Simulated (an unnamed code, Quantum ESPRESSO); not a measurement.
# Quantum ESPRESSO and the unnamed code on the carriers of KCuCl2 (invented, CuAu-ordered zincblende type), part 2 of 4

How far can the band-edge numbers of KCuCl2 (invented, CuAu-ordered zincblende type) be trusted? Compute them twice, with different programs.

Quantum ESPRESSO 7.5 and the unnamed code; DFT PBEsol, scalar-relativistic, plane waves, GBRV ultrasoft pseudopotentials (the session's first sound run).

So far. Step 2 (Ground state, Quantum ESPRESSO): At this level the gap is 1.33 eV on the k-mesh of the self-consistent run, which can miss the band edges.

### 3. Bands over the whole zone, Quantum ESPRESSO

Transport needs the bands over the whole zone. They are solved at fixed density on 14×14×10 points, with empty bands.

nscf.in

```
&control
  verbosity = 'high'
   calculation = 'nscf'
   prefix = 'x'
   outdir = './tmp'
   pseudo_dir = './pseudo'
/
&system
  nbnd = 31
   ibrav = 0
   nat = 4
   ntyp = 3
   ecutwfc = 45.0
   ecutrho = 270.0
   occupations = 'fixed'
/
&electrons
  diago_full_acc = .true.
  diago_thr_init = 1.0d-9
   conv_thr = 1.0d-12
   mixing_beta = 0.7
   electron_maxstep = 100
/
ATOMIC_SPECIES
 K      39.0983  K.upf
 Cu     63.5460  Cu.upf
 Cl     35.4500  Cl.upf
CELL_PARAMETERS angstrom
     4.175127744    0.000000000    0.000000000
     0.000000000    4.175127744    0.000000000
     0.000000000    0.000000000    6.209476945
ATOMIC_POSITIONS crystal
 K      0.000000000   0.000000000   0.000000000
 Cu     0.500000000   0.500000000   0.500000000
 Cl     0.000000000   0.500000000   0.331610212
 Cl     0.500000000   0.000000000   0.668389788
K_POINTS automatic
 14 14 10 0 0 0
```

Launch:

```console
> OMP_NUM_THREADS=1 mpirun -n 4 pw.x -nk 4 -in nscf.in > nscf.out
```

The program printed:

```text
[banner, memory and clock lines left out]
Program PWSCF v.7.5

     Atomic positions and unit cell read from directory:
     ./tmp/x.save/

     Message from routine setup:
     using ibrav=0 with symmetry is DISCOURAGED, use correct ibrav instead

     G-vector sticks info

     bravais-lattice index     =            0
     lattice parameter (alat)  =       7.8898  a.u.
     unit-cell volume          =     730.4511 (a.u.)^3
     number of atoms/cell      =            4
     number of atomic types    =            3
     number of electrons       =        42.00
     number of Kohn-Sham states=           31
     kinetic-energy cutoff     =      45.0000  Ry
     charge density cutoff     =     270.0000  Ry
     Exchange-correlation= SLA  PW   PSX  PSC
                           (   1   4  10   8   0   0   0)

     celldm(1)=   7.889848  celldm(2)=   0.000000  celldm(3)=   0.000000
     celldm(4)=   0.000000  celldm(5)=   0.000000  celldm(6)=   0.000000

     crystal axes: (cart. coord. in units of alat)
               a(1) = (   1.000000   0.000000   0.000000 )
               a(2) = (   0.000000   1.000000   0.000000 )
               a(3) = (   0.000000   0.000000   1.487254 )

     reciprocal axes: (cart. coord. in units 2 pi/alat)
               b(1) = (  1.000000  0.000000  0.000000 )
               b(2) = (  0.000000  1.000000  0.000000 )
               b(3) = (  0.000000  0.000000  0.672380 )

     PseudoPot. # 1 for K  read from file:
     ./pseudo/K.upf
     Pseudo is Ultrasoft + core correction, Zval =  9.0
     Using radial grid of  841 points,  6 beta functions with:
                l(1) =   0
                l(2) =   0
                l(3) =   1
                l(4) =   1
                l(5) =   2
                l(6) =   2
     Q(r) pseudized with  6 coefficients,  rinner =    1.500   1.500   1.500
                                                       1.500   1.500

     PseudoPot. # 2 for Cu read from file:
     ./pseudo/Cu.upf
     Pseudo is Ultrasoft + core correction, Zval = 19.0
     Using radial grid of  867 points,  6 beta functions with:
                l(1) =   0
                l(2) =   0
                l(3) =   1
                l(4) =   1
                l(5) =   2
                l(6) =   2
     Q(r) pseudized with  8 coefficients,  rinner =    1.150   1.150   1.150
                                                       1.150   1.150

     PseudoPot. # 3 for Cl read from file:
     ./pseudo/Cl.upf
     Pseudo is Ultrasoft + core correction, Zval =  7.0
     Using radial grid of  909 points,  6 beta functions with:
                l(1) =   0
                l(2) =   0
                l(3) =   1
                l(4) =   1
                l(5) =   2
                l(6) =   2
     Q(r) pseudized with  8 coefficients,  rinner =    1.300   1.300   1.300
                                                       1.300   1.300

     atomic species   valence    mass     pseudopotential
     K                 9.00    39.09830     K ( 1.00)
     Cu               19.00    63.54600     Cu( 1.00)
     Cl                7.00    35.45000     Cl( 1.00)

      8 Sym. Ops. (no inversion) found

   Cartesian axes

     site n.     atom                  positions (alat units)
         1        K      tau(   1) = (   0.0000000   0.0000000   0.0000000  )
         2        Cu     tau(   2) = (   0.5000000   0.5000000   0.7436272  )
         3        Cl     tau(   3) = (   0.0000000   0.5000000   0.4931887  )
         4        Cl     tau(   4) = (   0.5000000   0.0000000   0.9940656  )

   Crystallographic axes

     site n.     atom                  positions (cryst. coord.)
         1        K      tau(   1) = (  0.0000000  0.0000000  0.0000000  )
         2        Cu     tau(   2) = (  0.5000000  0.5000000  0.5000000  )
         3        Cl     tau(   3) = (  0.0000000  0.5000000  0.3316102  )
         4        Cl     tau(   4) = (  0.5000000  0.0000000  0.6683898  )

     number of k points=   216
                       cart. coord. in units 2pi/alat
        k(    1) = (   0.0000000   0.0000000   0.0000000), wk =   0.0010204
        k(    2) = (   0.0000000   0.0000000   0.0672380), wk =   0.0020408
        k(    3) = (   0.0000000   0.0000000   0.1344760), wk =   0.0020408
        k(    4) = (   0.0000000   0.0000000   0.2017140), wk =   0.0020408
        k(    5) = (   0.0000000   0.0000000   0.2689520), wk =   0.0020408
        k(    6) = (   0.0000000   0.0000000  -0.3361900), wk =   0.0010204
        [...]

                       cryst. coord.
        k(    1) = (   0.0000000   0.0000000   0.0000000), wk =   0.0010204
        k(    2) = (   0.0000000   0.0000000   0.1000000), wk =   0.0020408
        k(    3) = (   0.0000000   0.0000000   0.2000000), wk =   0.0020408
        k(    4) = (   0.0000000   0.0000000   0.3000000), wk =   0.0020408
        k(    5) = (   0.0000000   0.0000000   0.4000000), wk =   0.0020408
        k(    6) = (   0.0000000   0.0000000  -0.5000000), wk =   0.0010204
        [...]

     Dense  grid:    54741 G-vectors     FFT dimensions: (  45,  45,  64)

     Smooth grid:    29775 G-vectors     FFT dimensions: (  36,  36,  54)

     The potential is recalculated from file :
     ./tmp/x.save/charge-density

     negative rho (up, down):  2.892E-02 0.000E+00
     Starting wfcs are   29 randomized atomic wfcs +    2 random wfcs

     Band Structure Calculation
     Davidson diagonalization with overlap

     Computing kpt #:     1  of    54 on this pool

     Computing kpt #:     2  of    54 on this pool

     Computing kpt #:     3  of    54 on this pool

     Computing kpt #:     4  of    54 on this pool

     Computing kpt #:     5  of    54 on this pool

     Computing kpt #:     6  of    54 on this pool

     Computing kpt #:     7  of    54 on this pool

     Computing kpt #:     8  of    54 on this pool

     Computing kpt #:     9  of    54 on this pool

     Computing kpt #:    10  of    54 on this pool

     Computing kpt #:    11  of    54 on this pool

     Computing kpt #:    12  of    54 on this pool

     Computing kpt #:    13  of    54 on this pool

     Computing kpt #:    14  of    54 on this pool

     Computing kpt #:    15  of    54 on this pool

     Computing kpt #:    16  of    54 on this pool

[...]
c_bands:  1 eigenvalues not converged

[...]
c_bands:  1 eigenvalues not converged

[...]
c_bands:  1 eigenvalues not converged

[...]
Computing kpt #:    47  of    54 on this pool

     Computing kpt #:    48  of    54 on this pool

     Computing kpt #:    49  of    54 on this pool

     Computing kpt #:    50  of    54 on this pool

     Computing kpt #:    51  of    54 on this pool

     Computing kpt #:    52  of    54 on this pool

     Computing kpt #:    53  of    54 on this pool

     Computing kpt #:    54  of    54 on this pool

     ethr =  1.00E-09,  avg # of iterations = 76.3

     End of band structure calculation

          k = 0.0000 0.0000 0.0000 (  3725 PWs)   bands (ev):

  -106.0167 -63.6669 -63.5842 -63.5842 -25.6534 -11.3377 -11.0408  -9.2340
    -9.2340  -8.9591  -0.2628  -0.1358  -0.1358   0.5052   1.1394   1.1394
     3.2580   3.4501   4.1949   4.1949   4.2859   5.6541   7.5904   9.3590
     9.6087  11.5281  11.9811  11.9811  12.2995  12.7354  12.7354

          k = 0.0000 0.0000 0.0672 (  3717 PWs)   bands (ev):

  -106.0167 -63.6669 -63.5842 -63.5842 -25.6534 -11.3579 -11.0167  -9.2340
    -9.2340  -8.9629  -0.2530  -0.1377  -0.1377   0.4810   1.1406   1.1406
     3.2581   3.4474   4.1972   4.1972   4.2709   5.7409   7.6235   9.4047
     9.5131  11.4636  11.9524  11.9524  12.3051  12.7765  12.7765

          k = 0.0000 0.0000 0.1345 (  3725 PWs)   bands (ev):

  -106.0167 -63.6669 -63.5842 -63.5842 -25.6534 -11.4006 -10.9635  -9.2339
    -9.2339  -8.9732  -0.2241  -0.1425  -0.1425   0.4148   1.1436   1.1436
     3.2582   3.4405   4.2032   4.2032   4.2378   5.9797   7.6973   9.2758
     9.5473  11.2547  11.8822  11.8822  12.3201  12.6043  12.8891

          k = 0.0000 0.0000 0.2017 (  3721 PWs)   bands (ev):

  -106.0167 -63.6669 -63.5842 -63.5842 -25.6534 -11.4422 -10.9086  -9.2337
    -9.2337  -8.9861  -0.1784  -0.1484  -0.1484   0.3240   1.1474   1.1474
     3.2584   3.4325   4.2058   4.2106   4.2106   6.3255   7.7170   9.0641
     9.7434  10.9473  11.8034  11.8034  12.0989  12.3393  13.0466

     [... levels at further points cut ...]
          k =-0.5000-0.5000-0.3362 (  3680 PWs)   bands (ev):

  -106.0167 -63.6669 -63.5843 -63.5843 -25.6376 -11.0492 -11.0492  -9.2148
    -9.2148  -9.2016  -1.4677  -0.1940   0.0467   0.6932   0.6932   1.2365
     3.2054   3.2054   3.2069   3.7232   3.8559   8.8006   8.8837   8.8837
    10.6001  12.1502  12.1502  12.2710  12.3054  13.4028  13.8641

     highest occupied, lowest unoccupied level (ev):     4.3392    5.6541

     XML data file, pseudopotentials, collected wavefunctions
```

Numbers from this step:

* gap on the band mesh: 1.315 eV

(Part 2 of 4 ends here.)

[Launcher and loader lines and one remark on files are left out of these logs.]

[Logs are printed without paths, hosts, clocks, repeated set-up lines and the standing remarks that a program may print on its own settings, such as how far it seeks lower states.]

[Hosts, paths, dates, database ids (printed as entryN), source tags and the programs' standing remarks are cut or masked in the printed files.]
